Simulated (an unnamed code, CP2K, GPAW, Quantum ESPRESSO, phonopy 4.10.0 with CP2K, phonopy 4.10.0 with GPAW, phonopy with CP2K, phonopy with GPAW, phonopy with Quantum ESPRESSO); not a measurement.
# NaBeBr3 (Pm-3m): zone-centre modes from displaced atoms, part 2 of 2

Wanted: relaxed cell and Γ modes of NaBeBr3 (Pm-3m), from more than one program.

Quantum ESPRESSO 7.5; DFT PBEsol, plane waves, GBRV ultrasoft pseudopotentials (first level; the others are named where they enter).

So far, highest optical zone-centre mode (no LO-TO term) (cm⁻¹): step 5 (force constants by phonopy, Quantum ESPRESSO PBEsol (own …) 129.

The structure was built from a prototype and need not be the compound's stable phase.

**7. From forces to phonons, GPAW LDA szp(dzp)**

Level of this step: DFT LDA, scalar-relativistic, numerical atomic orbitals (szp(dzp)), GPAW PAW setups (phonopy 4.10.0 with GPAW).

phonons.py reads:

```python
import numpy as np
import phonopy

ph = phonopy.load('phonopy_disp.yaml', produce_fc=False, is_nac=False)
f = np.load('forces.npy')
ph.forces = f - f.mean(axis=1, keepdims=True)
ph.produce_force_constants()
ph.symmetrize_force_constants()
ph.run_qpoints([[0, 0, 0]])
print('THz', np.round(ph.qpoints.frequencies[0], 3))
ph.set_irreps([0, 0, 0], degeneracy_tolerance=0.05)
ph.show_irreps()
```

The run is started by

```bash
$ python phonons.py
```

Output:

```text
THz [-7.983 -7.983 -7.983 -2.053 -2.053 -2.053 -1.295 -1.295 -1.295 -0.
 -0.     0.     3.775  3.775  3.775]

-------------------------------
  Irreducible representations
-------------------------------
q-point: [0. 0. 0.]
Point group: m-3m
Point group at q-point: m-3m

Original rotation matrices:

     1         2         3         4         5         6
 --------  --------  --------  --------  --------  --------
  1  0  0  -1  0  0   0 -1  0   0  1  0  -1  0  0   1  0  0
  0  1  0   0 -1  0   1  0  0  -1  0  0   0 -1  0   0  1  0
  0  0  1   0  0 -1   0  0  1   0  0 -1   0  0  1   0  0 -1

     7         8         9        10        11        12
 --------  --------  --------  --------  --------  --------
  0  1  0   0 -1  0   1  0  0  -1  0  0   0 -1  0   0  1  0
 -1  0  0   1  0  0   0 -1  0   0  1  0  -1  0  0   1  0  0
  0  0  1   0  0 -1   0  0 -1   0  0  1   0  0 -1   0  0  1

    13        14        15        16        17        18
 --------  --------  --------  --------  --------  --------
 -1  0  0   1  0  0   0  1  0   0 -1  0   0  0  1   0  0 -1
  0  1  0   0 -1  0   1  0  0  -1  0  0   1  0  0  -1  0  0
  0  0 -1   0  0  1   0  0 -1   0  0  1   0  1  0   0 -1  0

    19        20        21        22        23        24
 --------  --------  --------  --------  --------  --------
  0  0  1   0  0 -1   0  0  1   0  0 -1   0  0  1   0  0 -1
  0 -1  0   0  1  0  -1  0  0   1  0  0   0  1  0   0 -1  0
  1  0  0  -1  0  0   0 -1  0   0  1  0  -1  0  0   1  0  0

    25        26        27        28        29        30
 --------  --------  --------  --------  --------  --------
  0  0 -1   0  0  1   0  0 -1   0  0  1   0  0 -1   0  0  1
  1  0  0  -1  0  0   0 -1  0   0  1  0  -1  0  0   1  0  0
  0 -1  0   0  1  0  -1  0  0   1  0  0   0  1  0   0 -1  0

    31        32        33        34        35        36
 --------  --------  --------  --------  --------  --------
  0  0 -1   0  0  1   0  1  0   0 -1  0   1  0  0  -1  0  0
[...]
37        38        39        40        41        42
 --------  --------  --------  --------  --------  --------
[...]
43        44        45        46        47        48
 --------  --------  --------  --------  --------  --------
[...]
Transformation matrix:

 1.000  0.000  0.000
 0.000  1.000  0.000
 0.000  0.000  1.000

Rotation matrices after transformation matrix:

     E         i        C4        S4       C4^2       sgh
 --------  --------  --------  --------  --------  --------
[...]
C4        S4       C4^2       sgh       C2        sgd
 --------  --------  --------  --------  --------  --------
[...]
C4^2       sgh       C2        sgd       C3        S6
 --------  --------  --------  --------  --------  --------
[...]
C2        sgd       C3        S6        C4        S4
 --------  --------  --------  --------  --------  --------
[...]
C3        S6        C2        sgd       C3        S6
 --------  --------  --------  --------  --------  --------
[...]
C4        S4        C3        S6        C4        S4
 --------  --------  --------  --------  --------  --------
[...]
0  1  0   0 -1  0   0  0  1   0  0 -1   0  0  1   0  0 -1
  1  0  0  -1  0  0   1  0  0  -1  0  0   0 -1  0   0  1  0

    C3        S6        C2        sgd       C3        S6
 --------  --------  --------  --------  --------  --------
  0 -1  0   0  1  0  -1  0  0   1  0  0   0 -1  0   0  1  0
  0  0  1   0  0 -1   0  0  1   0  0 -1   0  0 -1   0  0  1
 -1  0  0   1  0  0   0  1  0   0 -1  0   1  0  0  -1  0  0

    C2        sgd       C3        S6        C4        S4
 --------  --------  --------  --------  --------  --------
 -1  0  0   1  0  0   0  1  0   0 -1  0   1  0  0  -1  0  0
  0  0 -1   0  0  1   0  0 -1   0  0  1   0  0 -1   0  0  1
  0 -1  0   0  1  0  -1  0  0   1  0  0   0  1  0   0 -1  0

Character table:

  1 (  -7.983): T1u
    ( 3,   0.0) ( 3, 180.0) ( 1,   0.0) ( 1, 180.0) ( 1, 180.0) ( 1,   0.0)
    ( 1,   0.0) ( 1, 180.0) ( 1, 180.0) ( 1,   0.0) ( 1, 180.0) ( 1,   0.0)
    ( 1, 180.0) ( 1,   0.0) ( 1, 180.0) ( 1,   0.0) ( 0,   0.0) ( 0,   0.0)
    ( 1, 180.0) ( 1,   0.0) ( 0,   0.0) ( 0,   0.0) ( 1,   0.0) ( 1, 180.0)
    ( 0,   0.0) ( 0,   0.0) ( 1, 180.0) ( 1,   0.0) ( 0,   0.0) ( 0,   0.0)
    ( 1,   0.0) ( 1, 180.0) ( 0,   0.0) ( 0,   0.0) ( 1,   0.0) ( 1, 180.0)
    ( 0,   0.0) ( 0,   0.0) ( 1, 180.0) ( 1,   0.0) ( 0,   0.0) ( 0,   0.0)
    ( 1, 180.0) ( 1,   0.0) ( 0,   0.0) ( 0,   0.0) ( 1,   0.0) ( 1, 180.0)

  4 (  -2.053): T1u
    ( 3,   0.0) ( 3, 180.0) ( 1,   0.0) ( 1, 180.0) ( 1, 180.0) ( 1,   0.0)
    ( 1,   0.0) ( 1, 180.0) ( 1, 180.0) ( 1,   0.0) ( 1, 180.0) ( 1,   0.0)
    ( 1, 180.0) ( 1,   0.0) ( 1, 180.0) ( 1,   0.0) ( 0,   0.0) ( 0,   0.0)
    ( 1, 180.0) ( 1,   0.0) ( 0,   0.0) ( 0,   0.0) ( 1,   0.0) ( 1, 180.0)
    ( 0,   0.0) ( 0,   0.0) ( 1, 180.0) ( 1,   0.0) ( 0,   0.0) ( 0,   0.0)
    ( 1,   0.0) ( 1, 180.0) ( 0,   0.0) ( 0,   0.0) ( 1,   0.0) ( 1, 180.0)
    ( 0,   0.0) ( 0,   0.0) ( 1, 180.0) ( 1,   0.0) ( 0,   0.0) ( 0,   0.0)
    ( 1, 180.0) ( 1,   0.0) ( 0,   0.0) ( 0,   0.0) ( 1,   0.0) ( 1, 180.0)

  7 (  -1.295): T2u
[...]
10 (  -0.000): T1u
[...]
13 (   3.775): T1u
    ( 3,   0.0) ( 3, 180.0) ( 1,   0.0) ( 1, 180.0) ( 1, 180.0) ( 1,   0.0)
    ( 1,   0.0) ( 1, 180.0) ( 1, 180.0) ( 1,   0.0) ( 1, 180.0) ( 1,   0.0)
    ( 1, 180.0) ( 1,   0.0) ( 1, 180.0) ( 1,   0.0) ( 0,   0.0) ( 0,   0.0)
    ( 1, 180.0) ( 1,   0.0) ( 0,   0.0) ( 0,   0.0) ( 1,   0.0) ( 1, 180.0)
    ( 0,   0.0) ( 0,   0.0) ( 1, 180.0) ( 1,   0.0) ( 0,   0.0) ( 0,   0.0)
    ( 1,   0.0) ( 1, 180.0) ( 0,   0.0) ( 0,   0.0) ( 1,   0.0) ( 1, 180.0)
    ( 0,   0.0) ( 0,   0.0) ( 1, 180.0) ( 1,   0.0) ( 0,   0.0) ( 0,   0.0)
    ( 1, 180.0) ( 1,   0.0) ( 0,   0.0) ( 0,   0.0) ( 1,   0.0) ( 1, 180.0)
```

Numbers from this step:

| Quantity | Value |
| --- | --- |
| highest optical zone-centre mode (no LO-TO term) | 125.9 cm⁻¹ |
| lowest optical zone-centre mode | -266.3 cm⁻¹ |

No LO-TO term; unit eigenvectors of the mass-weighted matrix. Modes at Γ, with each element's share of the kinetic energy (negative means imaginary):

```tsv
mode	frequency (cm⁻¹)	symmetry	Na %	Be %	Br %
1	-266.3	T1u	0	95	4
2	-266.3	T1u	0	95	4
3	-266.3	T1u	0	95	4
4	-68.5	T1u	90	1	8
5	-68.5	T1u	90	1	8
6	-68.5	T1u	90	1	8
7	-43.2	T2u	0	0	100
8	-43.2	T2u	0	0	100
9	-43.2	T2u	0	0	100
10	0.0	T1u	8	3	88
11	0.0	T1u	8	3	88
12	0.0	T1u	8	3	88
13	125.9	T1u	1	0	99
14	125.9	T1u	1	0	99
15	125.9	T1u	1	0	99
```

The highest optical mode goes from 128.5 cm⁻¹ in the first level to 125.9 cm⁻¹ in the same cell, which was relaxed with PBEsol and not with LDA.

**8. The two compared: Quantum ESPRESSO PBEsol GBRV ultrasoft 45 (own cell) and GPAW LDA szp(dzp)**

Both runs label their modes, so like is set beside like.

Numbers from this step:

- root-mean-square difference: 43.37 cm⁻¹
- largest difference: 82.94 cm⁻¹

Optical modes, paired by symmetry label. Frequencies side by side, by row:

```tsv
q (reciprocal lattice)	mode	Quantum ESPRESSO PBEsol GBRV ultrasoft 45 (own cell) (cm⁻¹)	GPAW LDA szp(dzp) (cm⁻¹)
0 0 0	1	-270.8	-266.3
0 0 0	2	-270.8	-266.3
0 0 0	3	-270.8	-266.3
0 0 0	4	-43.61	-68.49
0 0 0	5	-43.61	-68.49
0 0 0	6	-43.61	-68.49
0 0 0	10	39.75	-43.19
0 0 0	11	39.75	-43.19
0 0 0	12	39.75	-43.19
0 0 0	13	128.5	125.9
0 0 0	14	128.5	125.9
0 0 0	15	128.5	125.9
```

The largest difference on the solved modes is 82.9 cm⁻¹, 31 % of the first level's largest frequency in size, on a mode that goes from 40 to 43i cm⁻¹.

**9. Forces on displaced atoms, CP2K GFN1-xTB**

Extended tight binding keeps a minimal basis and fitted matrix elements, to save cost against DFT; its parameters were fitted to molecules.

This step: GFN1-xTB tight binding, periodic (CP2K 2026.2).

forces.py reads:

```python
import os
import numpy as np
from ase.io import read, write
from ase.calculators.cp2k import CP2K
from glob import glob

INP = '''&FORCE_EVAL
 &DFT
  &QS
   METHOD xTB
   EPS_DEFAULT 1E-12
   &XTB
    GFN_TYPE 1
    DO_EWALD T
    CHECK_ATOMIC_CHARGES F
   &END
  &END
  &POISSON
   &EWALD
    EWALD_TYPE SPME
    ALPHA 1.0
    GMAX 75
   &END
  &END
  &KPOINTS
   SCHEME MONKHORST-PACK 6 6 6
   GAMMA_CENTERED T
  &END
  &SCF
   EPS_SCF 1E-6
   SCF_GUESS ATOMIC
   ADDED_MOS 10
   &DIAGONALIZATION
   &END
   &MIXING
    METHOD BROYDEN_MIXING
    ALPHA 0.2
    NBUFFER 10
   &END
   &SMEAR
    METHOD FERMI_DIRAC
    ELECTRONIC_TEMPERATURE 300
   &END
  &END
 &END
&END'''

def calculator(label):
    return CP2K(command='mpirun -n 4 cp2k.psmp -s', label=label, xc=None, basis_set=None, basis_set_file=None, potential_file=None,
                pseudo_potential=None, cutoff=None, max_scf=200, poisson_solver=None, stress_tensor=False, print_level='MEDIUM', inp=INP)

forces = []
for name in sorted(glob('POSCAR-*')):
    atoms = read(name, format='vasp')
    atoms.calc = calculator(name.replace('POSCAR', 'disp'))
    forces.append(atoms.get_forces())
    print(name, 'energy', round(atoms.get_potential_energy(), 6), 'eV  largest force', round(float(abs(forces[-1]).max()), 5), 'eV/A', flush=True)
    atoms.calc.close()
np.save('forces.npy', np.array(forces))
```

POSCAR reads:

```
Na Be Br
 1.0000000000000000
     4.8823002999999998    0.0000000000000000    0.0000000000000000
     0.0000000000000000    4.8823002999999998    0.0000000000000000
     0.0000000000000000    0.0000000000000000    4.8823002999999998
 Na  Be  Br 
   1   1   3
Direct
  0.0000000000000000  0.0000000000000000  0.0000000000000000
  0.4999999999999999  0.4999999999999999  0.4999999999999999
  0.4999999999999999  0.4999999999999999  0.0000000000000000
  0.4999999999999999  0.0000000000000000  0.4999999999999999
  0.0000000000000000  0.4999999999999999  0.4999999999999999
```

displace.py reads:

```python
import phonopy
from phonopy.interface.calculator import read_crystal_structure, write_supercells_with_displacements

cell, info = read_crystal_structure('POSCAR', interface_mode='vasp')
ph = phonopy.Phonopy(cell, supercell_matrix=[1, 1, 1], primitive_matrix='P')
ph.generate_displacements(distance=0.03)
write_supercells_with_displacements('vasp', ph.supercell, ph.supercells_with_displacements)
ph.save('phonopy_disp.yaml')
print(len(ph.supercells_with_displacements), 'displaced supercells of', len(ph.supercell), 'atoms')
```

The run is started by

```bash
$ python displace.py
$ python forces.py
```

Output:

```text
POSCAR-001 energy -352.300534 eV  largest force 0.01992 eV/A
POSCAR-002 energy -352.300497 eV  largest force 0.01806 eV/A
POSCAR-003 energy -352.298649 eV  largest force 0.11741 eV/A
```

Numbers from this step:

```
net force left over, by displaced cell : 0, 0, 0 eV/Å
```

The largest force components lie between 0.018 and 0.12 eV/Å.

**10. Force constants by phonopy, CP2K GFN1-xTB**

phonons.py is that of step 7.

The run is started by

```bash
$ python phonons.py
```

Output:

```text
THz [-4.436 -4.436 -4.436 -2.471 -2.471 -2.471 -0.     0.     0.     1.886
  1.886  1.886  4.994  4.994  4.994]

-------------------------------
  Irreducible representations
-------------------------------
q-point: [0. 0. 0.]
Point group: m-3m
Point group at q-point: m-3m

Original rotation matrices:

     1         2         3         4         5         6
 --------  --------  --------  --------  --------  --------
  1  0  0  -1  0  0   0 -1  0   0  1  0  -1  0  0   1  0  0
  0  1  0   0 -1  0   1  0  0  -1  0  0   0 -1  0   0  1  0
  0  0  1   0  0 -1   0  0  1   0  0 -1   0  0  1   0  0 -1

     7         8         9        10        11        12
 --------  --------  --------  --------  --------  --------
[...]
13        14        15        16        17        18
 --------  --------  --------  --------  --------  --------
[...]
37        38        39        40        41        42
[...]
43        44        45        46        47        48
[...]
Transformation matrix:

 1.000  0.000  0.000
 0.000  1.000  0.000
[...]
C2        sgd       C3        S6        C4        S4
[...]
C3        S6        C2        sgd       C3        S6
[...]
C4        S4        C3        S6        C4        S4
[...]
C3        S6        C2        sgd       C3        S6
 --------  --------  --------  --------  --------  --------
[...]
C2        sgd       C3        S6        C4        S4
 --------  --------  --------  --------  --------  --------
[...]
0  0 -1   0  0  1   0  0 -1   0  0  1   0  0 -1   0  0  1
  0 -1  0   0  1  0  -1  0  0   1  0  0   0  1  0   0 -1  0

Character table:

  1 (  -4.436): T1u
    ( 3,   0.0) ( 3, 180.0) ( 1,   0.0) ( 1, 180.0) ( 1, 180.0) ( 1,   0.0)
    ( 1,   0.0) ( 1, 180.0) ( 1, 180.0) ( 1,   0.0) ( 1, 180.0) ( 1,   0.0)
    ( 1, 180.0) ( 1,   0.0) ( 1, 180.0) ( 1,   0.0) ( 0,   0.0) ( 0,   0.0)
[...]
4 (  -2.471): T1u
[...]
7 (  -0.000): T1u
[...]
10 (   1.886): T2u
[...]
13 (   4.994): T1u
[...]
( 0,   0.0) ( 0,   0.0) ( 1, 180.0) ( 1,   0.0) ( 0,   0.0) ( 0,   0.0)
    ( 1, 180.0) ( 1,   0.0) ( 0,   0.0) ( 0,   0.0) ( 1,   0.0) ( 1, 180.0)
```

Numbers from this step:

```yaml
highest_optical_zone_centre_mode_no_lo_to_term: 166.6 cm⁻¹
lowest_optical_zone_centre_mode: -147.9 cm⁻¹
```

No LO-TO term; unit eigenvectors of the mass-weighted matrix. Modes at Γ, with each element's share of the kinetic energy (negative means imaginary):

```tsv
mode	frequency (cm⁻¹)	symmetry	Na %	Be %	Br %
1	-147.9	T1u	11	80	9
2	-147.9	T1u	11	80	9
3	-147.9	T1u	11	80	9
4	-82.4	T1u	80	16	4
5	-82.4	T1u	80	16	4
6	-82.4	T1u	80	16	4
7	0.0	T1u	8	3	88
8	0.0	T1u	8	3	88
9	0.0	T1u	8	3	88
10	62.9	T2u	0	0	100
11	62.9	T2u	0	0	100
12	62.9	T2u	0	0	100
13	166.6	T1u	0	1	99
14	166.6	T1u	0	1	99
15	166.6	T1u	0	1	99
```

Displacements in mode 1 (-147.9 cm⁻¹), the largest set to 1:
```
Na1  0.00  0.23  0.01
Be2  0.00  1.00  0.04
Br3  0.00 -0.08  0.00
Br4  0.00 -0.03  0.00
Br5  0.00 -0.08  0.00
```

Displacements in mode 14 (166.6 cm⁻¹), the largest set to 1:
```
Na1  0.00 -0.07  0.04
Be2  0.00 -0.36  0.18
Br3  0.00 -0.47 -0.49
Br4  0.00  1.00  0.23
Br5  0.00 -0.47  0.23
```

The highest optical mode goes from 129 cm⁻¹ in the first level to 167 cm⁻¹ in the same cell, which was relaxed with PBEsol and not with GFN1-xTB.

**11. Side by side: Quantum ESPRESSO PBEsol GBRV ultrasoft 45 (own cell) and CP2K GFN1-xTB**

Numbers from this step:

```yaml
root_mean_square_difference: 68.15 cm⁻¹
largest_difference: 122.8 cm⁻¹
```

Optical modes, paired by symmetry label. Frequencies side by side, by row:

```tsv
q (reciprocal lattice)	mode	Quantum ESPRESSO PBEsol GBRV ultrasoft 45 (own cell) (cm⁻¹)	CP2K GFN1-xTB (cm⁻¹)
0 0 0	1	-270.8	-147.9
0 0 0	2	-270.8	-147.9
0 0 0	3	-270.8	-147.9
0 0 0	4	-43.61	-82.42
0 0 0	5	-43.61	-82.42
0 0 0	6	-43.61	-82.42
0 0 0	10	39.75	62.9
0 0 0	11	39.75	62.9
0 0 0	12	39.75	62.9
0 0 0	13	128.5	166.6
0 0 0	14	128.5	166.6
0 0 0	15	128.5	166.6
```

The largest difference on the solved modes is 122.8 cm⁻¹, 45 % of the first level's largest frequency in size, on a mode that goes from 271i to 148i cm⁻¹.

**12. All levels side by side**

Results are set side by side.

Optical modes at the zone centre, no LO-TO term. Levels:

```tsv
level	volume (Å³/atom)	highest (cm⁻¹)	median (cm⁻¹)	lowest optical (cm⁻¹)	imaginary modes
Quantum ESPRESSO PBEsol GBRV ultrasoft 45 (own cell)	23.28	128.5	-1.9	-270.8	6
GPAW LDA szp(dzp)	23.28	125.9	-55.8	-266.3	9
CP2K GFN1-xTB	23.28	166.6	-9.8	-147.9	6
```

The highest mode spans 125.9 to 166.6 cm⁻¹ over the rows.

**13. Summary of results**

```json
{"space group after relaxation": "Pm-3m", "highest and lowest optical mode, Quantum ESPRESSO PBEsol GBRV ultrasoft 45 (own cell)": "128 and -271 cm⁻¹", "highest and lowest optical mode, GPAW LDA szp(dzp)": "126 and -266 cm⁻¹", "highest and lowest optical mode, CP2K GFN1-xTB": "167 and -148 cm⁻¹", "highest optical zone-centre mode (no LO-TO term) (first level)": "128.5 cm⁻¹"}
```

What this shows: With Quantum ESPRESSO PBEsol the optical modes of NaBeBr3 at the zone centre run from 271i to 129 cm⁻¹, so the structure is a saddle point at this level. Without the LO-TO term the highest polar mode is the transverse one. In the first level's cell, GPAW LDA szp(dzp) misses Quantum ESPRESSO PBEsol GBRV ultrasoft 45 by 16 %, and CP2K GFN1-xTB, the farthest, misses it by 25 % of its largest frequency in size (root mean square). GPAW LDA szp(dzp) and CP2K GFN1-xTB stand 30 % apart by the same measure. Imaginary modes count as negative numbers here; near zero a small change of the force constants moves a frequency far, so these shares overstate differences in soft modes and another measure could rank the levels otherwise. The forces of GPAW LDA szp(dzp) don't sum to zero, a ripple of the grid, which takes part in the differences above. Every level has imaginary modes at the zone centre, so this structure is a saddle point. No LO-TO term was added to the displaced-cell results, so polar modes near Γ lack their splitting. Fitted and semiempirical models are trusted only near the systems that they were fitted to. These are harmonic frequencies at zero temperature: anharmonic shifts and linewidths and thermal expansion are left out. The unnamed code's run uses PAW files made for PBE under another functional. The structure is a hypothetical one, built on a prototype.

[Host names and launcher messages were left out of these logs when they were recorded.]

[Logs are printed without paths, hosts, clocks, repeated set-up lines and the standing remarks that a program may print on its own settings, such as how far it seeks lower states.]

[Hosts, paths, dates, database ids (printed as entryN), source tags and the programs' standing remarks are cut or masked in the printed files.]
